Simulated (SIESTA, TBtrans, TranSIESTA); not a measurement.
# Green-function transport: Ta chain with one bond drawn out by 0.5 Å, part 2 of 4

Aim: the current through Ta chain with one bond drawn out by 0.5 Å as the bias grows, with the potential solved under bias. The current runs along the third cell vector; the first and last atoms are layers of the leads.

SIESTA 5.4.2, TranSIESTA 5.4.2 and TBtrans 5.4.2; LDA, numerical atomic orbitals (DZP), PseudoDojo norm-conserving files converted to PSML; Green functions with half-infinite leads (the session's first sound run).

So far. Step 2 (One principal layer of the lead): SIESTA lists orbital radii in bohr. The longest on the lead's atoms, 6.72 bohr, is 3.56 Å, so two such orbitals overlap up to 7.11 Å; the nearest atoms of layers two apart are 12.00 Å apart. The projectors of the pseudopotentials let the Hamiltonian reach a little farther than the overlap. Step 3 (The junction at zero bias): The open region is not held to a fixed charge; it ends 8.3e-4 electron over neutrality, which is small.

### Step 4. T(E) at 0 V

This step: LDA, numerical atomic orbitals (DZP), PseudoDojo norm-conserving files converted to PSML; open system by non-equilibrium Green functions (TBtrans 5.4.2).

T(E) comes from the Green function of the saved Hamiltonian with both leads attached, energy by energy.

TBT.fdf

```
TS.Voltage 0 eV
%block TBT.k
  1 0 0 0.0
  0 1 0 0.0
  0 0 1 0.0
%endblock TBT.k
%block TBT.Contour.line
  from -2.0125 eV to 2.0125 eV
  delta 0.025 eV
  method mid-rule
%endblock TBT.Contour.line
TBT.T.Bulk true
TBT.DOS.Gf true
TBT.T.Eig 3
TBT.Elecs.Eta 0.0001 eV
TBT.DOS.A true
TBT.Current.Orb true
%include DEV.fdf
```

Command:

```sh
OMP_NUM_THREADS=1 mpirun -n 2 tbtrans TBT.fdf > main.tbt0.out
```

Log:

```text
[set-up: chosen lines alone; mixer, timer, moment and ruler lines and repeats of a warning are left out throughout]
                           *  WELCOME TO TBtrans  *
reinit: Reading from file TBT.fdf
reinit: System Label: DEV
tbt: Number of transport k-points = 1
tbt: Electronic temperature (reference)             =  300.0000 K
tbt: No applied bias
tbt:           >> Electrodes <<
tbt: >> Left
tbt:   Chemical shift                               =    0.000000 eV
tbt:   Electronic temperature                       =  300.000000 K
tbt:   Electrode self-energy imaginary Eta          =  0.1000E-03 eV
tbt: >> Right
tbt:   Chemical shift                               =    0.000000 eV
tbt:   Electronic temperature                       =  300.000000 K
tbt:   Electrode self-energy imaginary Eta          =  0.1000E-03 eV
ts:              >> TBtrans contour <<
 Left principal cell is perfect!
 Right principal cell is perfect!
Region (4): [A]-device
  [ 5 -- 8 ]
  [ 1 -- 4 ]
  [ 5 -- 6 ]
  [ 9 -- 12 ]
  [ 7 -- 8 ]
Region (3): [TRI] device region
tbt: [memory] sum of electrode and sparse: 1.015 MB
tbt: Estimated file size of DEV.TBT.nc: 3.271 MB
[...]
Currents (ensure entire Fermi function window):
Left -> Right, V [V] / I [A]:  0.00000     V /  0.00000     A
Left -> Right, V [V] / P [W]:  0.00000     V /  0.00000     W
```

Wall time 4.8 s (2 MPI ranks of Arm Neoverse V1, shared host); peak memory 0.18 GiB.

This step gave:

```yaml
transmission_at_the_fermi_level: 4.423
open_channels_of_the_lead: 5.996
conductance: 4.403 G₀
thermopower: -1.510 μV/K
```

One spin. Table of transmission by energy, zero at the Fermi level:

energy (eV), transmission and a bar from the least value:
```
   -2.000       1.40 ##
   -1.800       1.60 ####
   -1.600       1.91 #######
   -1.400       2.20 #########
   -1.200       2.42 ###########
   -1.000       2.58 #############
   -0.800       2.70 ##############
   -0.600       2.77 ###############
   -0.400       2.82 ###############
   -0.200       3.25 ###################
    0.000       4.42 ##############################
    0.050       4.44 ##############################
    0.200       4.35 #############################
    0.400       4.11 ###########################
    0.600       3.85 #########################
    0.800       3.63 #######################
    1.000       3.47 #####################
    1.200       3.35 ####################
    1.400       3.27 ###################
    1.600       3.20 ###################
    1.800       3.13 ##################
    2.000       1.18
```

Mulliken DOS an atom, one spin over height of the atomic layer and energy from the Fermi level.

Ten even steps from '0' (0.38 states/eV) to '9' (2.59 states/eV), each cell a mean:
```
9559
8448
6336
5335
3333
2442
1441
0550
1661
2662
4774
8998
0220
0110
0110
0220
1221
1221
2222
3223
2112
1001
```
Columns: height of the atomic layer (Å) from 10.8 to 18.5 (not evenly spaced); rows upwards: energy from the Fermi level (eV) from -2 to 2.

One spin. Open channels of the lead against energy, zero at the Fermi level:

energy (eV), open channels of the lead and a bar from the least value:
```
   -2.000       3.00 
   -1.800       3.00 
   -1.600       4.00 ##########
   -1.400       4.00 ##########
   -1.200       4.00 ##########
   -1.000       4.00 ##########
   -0.800       4.00 ##########
   -0.600       4.00 ##########
   -0.400       4.00 ##########
   -0.200       5.99 ##############################
    0.000       6.00 ##############################
    0.200       6.00 ##############################
    0.400       6.00 ##############################
    0.600       6.00 ##############################
    0.800       6.00 ##############################
    1.000       6.00 ##############################
    1.200       6.00 ##############################
    1.400       6.00 ##############################
    1.600       6.00 ##############################
    1.800       6.00 ##############################
    2.000       3.99 ##########
```

The density of states, device has structure finer than the step of the table below, so its rows give means over 0.2 eV, whole bins alone (the curve runs from -2 to 2 eV). Peaks (eV: height): -1.55: 3.82, -0.17: 11.2, 1.98: 12.5.

One spin; device region. Density of states, device against energy, zero at the Fermi level; means over each step:

energy (eV), density of states, device (states/eV) and a bar from the least value:
```
     -1.8        2.8 ###
     -1.6        3.7 ########
     -1.4        3.7 #######
     -1.2        3.4 ######
     -1.0        3.0 ####
     -0.8        2.7 ##
     -0.6        2.4 #
     -0.4        2.2 
     -0.2        6.8 #######################
      0.0        8.2 ##############################
      0.2        6.2 ####################
      0.4        5.0 ##############
      0.6        4.4 ###########
      0.8        4.2 ##########
      1.0        4.4 ###########
      1.2        4.9 #############
      1.4        5.6 #################
      1.6        6.4 #####################
      1.8        7.6 ###########################
```

The eigenchannel transmission by energy, zero at the Fermi level:

| energy (eV) | channel 1 | channel 2 | channel 3 |
| --- | --- | --- | --- |
| -2.000 | 0.999 | 0.203 | 0.203 |
| -1.900 | 0.999 | 0.253 | 0.253 |
| -1.800 | 1.000 | 0.300 | 0.300 |
| -1.700 | 1.000 | 0.344 | 0.344 |
| -1.600 | 1.000 | 0.386 | 0.386 |
| -1.500 | 1.000 | 0.424 | 0.424 |
| -1.400 | 1.000 | 0.458 | 0.458 |
| -1.300 | 1.000 | 0.490 | 0.490 |
| -1.200 | 1.000 | 0.518 | 0.518 |
| -1.100 | 1.000 | 0.544 | 0.544 |
| -1.000 | 1.000 | 0.567 | 0.567 |
| -0.900 | 1.000 | 0.587 | 0.587 |
| -0.800 | 1.000 | 0.605 | 0.605 |
| -0.700 | 1.000 | 0.621 | 0.621 |
| -0.600 | 1.000 | 0.635 | 0.635 |
| -0.500 | 1.000 | 0.648 | 0.648 |
| -0.400 | 1.000 | 0.658 | 0.658 |
| -0.300 | 1.000 | 0.668 | 0.668 |
| -0.200 | 1.000 | 0.677 | 0.677 |
| -0.100 | 0.999 | 0.692 | 0.692 |
| 0.000 | 0.999 | 0.774 | 0.774 |
| 0.100 | 0.999 | 0.771 | 0.771 |
| 0.200 | 0.999 | 0.732 | 0.732 |
| 0.300 | 0.998 | 0.707 | 0.707 |
| 0.400 | 0.998 | 0.712 | 0.712 |
| 0.500 | 0.997 | 0.717 | 0.717 |
| 0.600 | 0.997 | 0.721 | 0.721 |
| 0.700 | 0.996 | 0.726 | 0.726 |
| 0.800 | 0.996 | 0.731 | 0.731 |
| 0.900 | 0.995 | 0.736 | 0.736 |
| 1.000 | 0.995 | 0.742 | 0.742 |
| 1.100 | 0.994 | 0.749 | 0.749 |
| 1.200 | 0.994 | 0.757 | 0.757 |
| 1.300 | 0.994 | 0.766 | 0.766 |
| 1.400 | 0.993 | 0.776 | 0.776 |
| 1.500 | 0.994 | 0.788 | 0.788 |
| 1.600 | 0.994 | 0.803 | 0.803 |
| 1.700 | 0.995 | 0.821 | 0.821 |
| 1.800 | 0.996 | 0.842 | 0.842 |
| 1.900 | 0.998 | 0.858 | 0.858 |
| 2.000 | 1.000 | 0.131 | 0.0240 |

The conductance is 4.40 G0. The largest eigenchannels at the Fermi level pass 1.00, 0.77 and 0.77; of T(E_F) = 4.42, 1.9 runs in channels that were not listed. By hand: With G0 = 2e²/h = 77.48 µS, G = 4.40 × 77.48 µS = 341 µS, a resistance of 2.93 kΩ.

### Step 5. The open system under bias, bias -0.3 V

This step: LDA, numerical atomic orbitals (DZP), PseudoDojo norm-conserving files converted to PSML; open system by non-equilibrium Green functions (TranSIESTA 5.4.2).

The lower lead's level is set to -0.15 eV and the upper one's to +0.15 eV. The run starts from the density of the voltage before, since a large jump in bias often fails to converge.

DEV.fdf

```
SystemLabel DEV
NumberOfAtoms 12
NumberOfSpecies 1
%block ChemicalSpeciesLabel
  1 73 Ta
%endblock ChemicalSpeciesLabel
LatticeConstant 1.0 Ang
%block LatticeVectors
  9.000000 0.000000 0.000000
  0.000000 9.000000 0.000000
  0.000000 0.000000 29.300000
%endblock LatticeVectors
AtomicCoordinatesFormat Ang
%block AtomicCoordinatesAndAtomicSpecies
  4.500000 4.500000 1.200000 1
  4.500000 4.500000 3.600000 1
  4.500000 4.500000 6.000000 1
  4.500000 4.500000 8.400000 1
  4.500000 4.500000 10.800000 1
  4.500000 4.500000 13.200000 1
  4.500000 4.500000 16.100000 1
  4.500000 4.500000 18.500000 1
  4.500000 4.500000 20.900000 1
  4.500000 4.500000 23.300000 1
  4.500000 4.500000 25.700000 1
  4.500000 4.500000 28.100000 1
%endblock AtomicCoordinatesAndAtomicSpecies
XC.Functional LDA
XC.Authors PW92
PAO.BasisSize DZP
PAO.EnergyShift 0.01 Ry
PAO.SplitNorm 0.15
Mesh.Cutoff 300 Ry
ElectronicTemperature 300 K
Spin non-polarized
MaxSCFIterations 120
SCF.MustConverge true
SCF.DM.Tolerance 0.002
SCF.H.Tolerance 0.03 eV
TS.SCF.DM.Tolerance 0.0001
TS.SCF.H.Tolerance 3.675e-04 Ry
SCF.Mixer.Method Pulay
SCF.Mixer.Weight 0.1
SCF.Mixer.History 4
WriteMullikenPop 1
%block kgrid.MonkhorstPack
  1 0 0 0.0
  0 1 0 0.0
  0 0 6 0.0
%endblock kgrid.MonkhorstPack
%block TS.Elecs
  Left
  Right
%endblock TS.Elecs
%block TS.Elec.Left
  HS ELEC.TSHS
  chemical-potential Left
  semi-inf-direction -A3
  electrode-position 1
  bulk true
  Eta 0.0001 eV
  Out-of-core true
  tbt.Out-of-core false
%endblock TS.Elec.Left
%block TS.Elec.Right
  HS ELEC.TSHS
  chemical-potential Right
  semi-inf-direction +A3
  electrode-position end -1
  bulk true
  Eta 0.0001 eV
  Out-of-core true
  tbt.Out-of-core false
%endblock TS.Elec.Right
%block TS.ChemPots
  Left
  Right
%endblock TS.ChemPots
%block TS.ChemPot.Left
  mu V/2
  contour.eq
    begin
      C-Left
      T-Left
    end
%endblock TS.ChemPot.Left
%block TS.Contour.C-Left
  part circle
  from -90.0 eV + V/2 to -10 kT + V/2
  points 40
  method g-legendre
%endblock TS.Contour.C-Left
%block TS.Contour.T-Left
  part tail
  from prev to inf
  points 10
  method g-fermi
%endblock TS.Contour.T-Left
%block TS.ChemPot.Right
  mu -V/2
  contour.eq
    begin
      C-Right
      T-Right
    end
%endblock TS.ChemPot.Right
%block TS.Contour.C-Right
  part circle
  from -90.0 eV - V/2 to -10 kT - V/2
  points 40
  method g-legendre
%endblock TS.Contour.C-Right
%block TS.Contour.T-Right
  part tail
  from prev to inf
  points 10
  method g-fermi
%endblock TS.Contour.T-Right
TS.Elecs.Neglect.Principal true
TS.Contours.Eq.Pole 2.5 eV
%block TS.Contours.nEq
  neq
%endblock TS.Contours.nEq
%block TS.Contour.nEq.neq
  part line
  from -|V|/2 - 5 kT to |V|/2 + 5 kT
  delta 0.02 eV
  method mid-rule
%endblock TS.Contour.nEq.neq
SaveElectrostaticPotential true
DM.UseSaveDM true
SolutionMethod transiesta
TS.Voltage -0.3 eV
TS.SCF.dQ.Converge false
TS.Contours.nEq.Eta 0.005 eV
```

Command:

```sh
OMP_NUM_THREADS=1 mpirun -n 2 siesta DEV.fdf > main.scf-0.3.out
```

Log:

```text
[set-up: chosen lines alone; mixer, timer, moment and ruler lines and repeats of a warning are left out throughout]
                           *  WELCOME TO SIESTA  *
reinit: Reading from file DEV.fdf
reinit: System Label: DEV
Semicore shell(s) with  8 electrons included in the valence for Ta
# WARNING: This information might be incomplete!
siesta: System type = chain
initatomlists: Number of atoms, orbitals, and projectors:     12   228   384
redata: Spin configuration                          = none
redata: Mesh Cutoff                                 =   300.0000 Ry
redata: Max. number of SCF Iter                     =      120
Total number of electrons:   156.000000
siesta: k-grid: Number of k-points = 4
ts: Voltage                                         =   -0.3000 Volts
ts: Electronic temperature                          =  300.000000 K
ts: Solution method                                 =    BTD
ts:           >> Electrodes <<
ts: >> Left
ts:   Semi-infinite direction for electrode         = negative wrt. E3
ts:   Chemical shift                                =   -0.150000 eV
ts:   Electronic temperature                        =  300.000000 K
ts:   Bulk H, S in electrode region                 =    T
ts: >> Right
ts:   Semi-infinite direction for electrode         = positive wrt. E3
ts:   Chemical shift                                =    0.150000 eV
ts:   Electronic temperature                        =  300.000000 K
ts:   Bulk H, S in electrode region                 =    T
ts:            >> Residual contour <<
ts:    Number of poles                              =   16
ts:    Number of poles                              =   16
ts:          >> Equilibrium contour <<
ts:         >> non-Equilibrium contour <<
 Left principal cell is perfect!
 Right principal cell is perfect!
Attempting to read DM, EDM from TSDE file... Succeeded...
                     *  WELCOME TO TRANSIESTA  *
InitMesh: MESH = 96 x 96 x 320 = 2949120
InitMesh: Mesh cutoff (required, used) =   300.000   314.456 Ry
[...]
transiesta: Charge distribution, target =    156.00000
Total charge                  [Q]  :    156.00053
Device                        [D]  :     50.60595
Left                          [E1] :    50.59836
Left                 / device [C1] :     1.39449
Right                         [E2] :    50.59840
Right                / device [C2] :     1.39459
Other                         [O]  :      1.40875
Excess charge                [dQ]  :  5.34056E-04
ts-q:         D        E1        C1        E2        C2         dQ
ts-q:    49.589    50.598     1.317    50.598     1.351 -0.114E+01
[...]
iscf     Eharris(eV)        E_KS(eV)     FreeEng(eV)     dDmax    Ef(eV) dHmax(eV)
ts-scf:    1   -25900.417103   -25913.721378   -25913.721378  0.334145 -3.407443  9.325023
ts-q:    58.701    50.598     1.517    50.598     1.457  0.828E+01
ts-scf:    2   -25373.478782   -25823.494089   -25823.494089  1.011099 -3.407443 70.084778
ts-q:    50.941    50.598     1.467    50.598     1.336  0.350E+00
ts-scf:    3   -25893.171757   -25923.315896   -25923.315896  0.937567 -3.407443  7.825131
ts-q:    50.503    50.598     1.414    50.598     1.331 -0.147E+00
ts-scf:    4   -25919.326086   -25922.111277   -25922.111277  0.162950 -3.407443  2.730458
ts-q:    51.301    50.598     1.401    50.598     1.349  0.657E+00
ts-scf:    5   -25919.023971   -25922.595305   -25922.595305  0.233379 -3.407443  7.716164
ts-q:    50.975    50.598     1.398    50.598     1.331  0.309E+00
ts-scf:    6   -25921.195393   -25922.087610   -25922.087610  0.119371 -3.407443  3.129602
ts-q:    50.768    50.598     1.397    50.598     1.326  0.963E-01
ts-scf:    7   -25920.758848   -25921.468508   -25921.468508  0.031187 -3.407443  1.428556
ts-q:    50.723    50.598     1.399    50.598     1.323  0.506E-01
ts-scf:    8   -25921.065160   -25921.274983   -25921.274983  0.012413 -3.407443  0.744416
ts-q:    50.703    50.598     1.399    50.598     1.323  0.314E-01
ts-scf:    9   -25921.033678   -25921.155916   -25921.155916  0.008801 -3.407443  0.474187
ts-q:    50.680    50.598     1.400    50.598     1.325  0.103E-01
ts-scf:   10   -25921.180672   -25921.170469   -25921.170469  0.006783 -3.407443  0.229365
ts-q:    50.667    50.598     1.400    50.598     1.328  0.167E-03
ts-scf:   11   -25921.327371   -25921.249924   -25921.249924  0.008278 -3.407443  0.088204
ts-q:    50.658    50.598     1.399    50.598     1.329 -0.813E-02
ts-scf:   12   -25921.215553   -25921.233941   -25921.233941  0.003070 -3.407443  0.078523
ts-q:    50.663    50.598     1.400    50.598     1.329 -0.282E-02
ts-scf:   13   -25921.318306   -25921.275561   -25921.275561  0.001801 -3.407443  0.058186
ts-q:    50.654    50.598     1.400    50.598     1.329 -0.108E-01
ts-scf:   14   -25921.288833   -25921.283058   -25921.283058  0.002551 -3.407443  0.039822
ts-q:    50.660    50.598     1.400    50.598     1.329 -0.585E-02
ts-scf:   15   -25921.246329   -25921.264235   -25921.264235  0.001414 -3.407443  0.025042
ts-q:    50.658    50.598     1.400    50.598     1.329 -0.765E-02
ts-scf:   16   -25921.262485   -25921.263588   -25921.263588  0.000687 -3.407443  0.011751
ts-q:    50.658    50.598     1.400    50.598     1.328 -0.854E-02
ts-scf:   17   -25921.198809   -25921.231269   -25921.231269  0.001196 -3.407443  0.013844
ts-q:    50.659    50.598     1.400    50.598     1.328 -0.759E-02
ts-scf:   18   -25921.220115   -25921.225614   -25921.225614  0.000358 -3.407443  0.002201
ts-q:    50.659    50.598     1.400    50.598     1.328 -0.736E-02
ts-scf:   19   -25921.235641   -25921.230607   -25921.230607  0.000142 -3.407443  0.002944
ts-q:    50.659    50.598     1.400    50.598     1.328 -0.745E-02
ts-scf:   20   -25921.212466   -25921.221539   -25921.221539  0.000246 -3.407443  0.001401
ts-q:    50.659    50.598     1.400    50.598     1.328 -0.750E-02
ts-scf:   21   -25921.223769   -25921.222664   -25921.222664  0.000064 -3.407443  0.000984
SCF Convergence by DM+H criterion
max |DM_out - DM_in|         :     0.0000636691
max |H_out - H_in|      (eV) :     0.0009842288
     Q(TS) - Q(dev)          :    -0.0075048020
SCF cycle converged after 21 iterations
[...]
siesta: E_KS(eV) =           -21191.4757
[...]
Max    2.185180    constrained
[...]
Max    2.185180    constrained
[...]
transiesta: Charge distribution, target =    156.00000
Total charge                  [Q]  :    155.99250
Device                        [D]  :     50.65883
Left                          [E1] :    50.59836
Left                 / device [C1] :     1.40010
Right                         [E2] :    50.59840
Right                / device [C2] :     1.32806
Other                         [O]  :      1.40875
Excess charge                [dQ]  : -7.50480E-03
[...]
siesta: Final energy (eV):
siesta:  Band Struct. =   -4738.496161
siesta:       Kinetic =    5650.974292
siesta:       Hartree =   13887.121489
siesta:         Edftu =       0.000000
siesta:       Eso     =       0.000000
siesta:    Ext. field =       0.000000
siesta:         Exch. =   -4323.663565
siesta:         Corr. =    -433.105409
siesta:     Bulk bias =       0.000000
siesta:   Exch.-corr. =   -4756.768974
siesta:  Ion-electron =  -34880.999074
siesta:       Ion-ion =   -1091.803464
siesta:       Ekinion =       0.000000
siesta: D3 dispersion =       0.000000
siesta:         Total =  -21191.475732
ts:         E-dN  =      -0.375615
ts:     Band Stru =   -1602.799334
ts:       Kinetic =    1888.956569
ts:      Ion-elec =  -35848.728284
ts:         Total =  -25921.222664
siesta:         Fermi =      -3.407443
siesta: Atomic forces (eV/Ang):
siesta:      1    0.000000   -0.000000    0.988136
siesta:      2    0.000000    0.000000   -0.801499
siesta:      3    0.000000    0.000000    0.853961
siesta:      4   -0.000000   -0.000000   -1.363079
siesta:      5    0.000000    0.000000    2.185180
siesta:      6    0.000000   -0.000000   -0.891628
siesta:      7   -0.000000    0.000000    0.874784
siesta:      8   -0.000000    0.000000   -1.200171
siesta:      9    0.000000   -0.000000    0.191075
siesta:     10   -0.000000   -0.000000   -0.868296
siesta:     11   -0.000000   -0.000000    0.756103
siesta:     12   -0.000000   -0.000000   -0.578347
siesta: ----------------------------------------
siesta:    Tot    0.000000   -0.000000    0.146217
[...]
WARNING: BASIS_ENTHALPY and BASIS_HARRIS_ENTHALPY files are deprecated. They will be removed in future releases.
[...]
Mulliken Atomic Populations:
Atom #   charge [q] valence [e]  Species
     1    -0.001328   13.001328  Ta
     2     0.002144   12.997856  Ta
     3     0.002827   12.997173  Ta
     4    -0.006425   13.006425  Ta
     5    -0.082717   13.082717  Ta
     6     0.095727   12.904273  Ta
     7     0.062583   12.937417  Ta
     8    -0.098500   13.098500  Ta
     9     0.031229   12.968771  Ta
    10     0.001535   12.998465  Ta
    11     0.001934   12.998066  Ta
    12    -0.001504   13.001504  Ta
--------------------
 Total     0.007505
[...]
dhscf: Vacuum level (max, mean) =    0.097292   -0.082815 eV
[...]
Job completed
Job completed
```

It took 26 s on 2 MPI ranks; peak memory 0.78 GiB.

This step gave:

```
excess charge of the open region : -0.0075 e
```

The potential energy less that at 0 V, bias -0.3 V oscillates, so the rows of the table below give means over windows of 1 Å about each position, cut where the curve ends. Its maxima inside the range that stand out by 2 % of the span (Å: eV): 5.5: -0.128, 10.1: -0.113, 11.9: -0.0481, 15.4: 0.0149, 17.0: 0.00769, 20.2: 0.125. Its minima: 8.8: -0.151, 10.7: -0.136, 13.2: -0.151, 16.2: -0.0285, 18.5: -0.315, 22.8: 0.109.

Electrostatic, mean over the points within 1.5 Å of the atoms' projections. The potential energy less that at 0 V, bias -0.3 V by z; means over each step:

z (Å), potential energy less that at 0 V, bias -0.3 V (eV) and a bar from the least value:
```
        0     -0.148 ###
        1     -0.144 ###
        2     -0.139 ####
        3     -0.134 ####
        4     -0.131 ####
        5     -0.128 #####
        6     -0.128 #####
        7     -0.132 ####
        8     -0.143 ###
        9     -0.146 ###
       10     -0.120 #####
       11     -0.111 ######
       12     -0.058 ###########
       13     -0.129 #####
       14     -0.076 #########
       15     -0.001 ################
       16     -0.014 ###############
       17     -0.003 ################
       18     -0.179 
       19     -0.142 ###
       20      0.107 ##########################
       21      0.119 ###########################
       22      0.112 ###########################
       23      0.109 ##########################
       24      0.113 ###########################
       25      0.120 ###########################
       26      0.127 ############################
       27      0.135 #############################
       28      0.142 #############################
       29      0.148 ##############################
```

The open region is not held to a fixed charge; it ends 0.0075 electron under neutrality, which is small. The potential overshoots the leads' levels inside the junction.

[end of part 2 of 4]

[Logs are printed without paths, hosts, clocks, repeated set-up lines and the standing remarks that a program may print on its own settings, such as how far it seeks lower states.]

[Hosts, paths, dates, database ids (printed as entryN), source tags and the programs' standing remarks are cut or masked in the printed files.]

[The hand estimate by Mott's formula is printed only where it lies within 25 % of the full integral.]
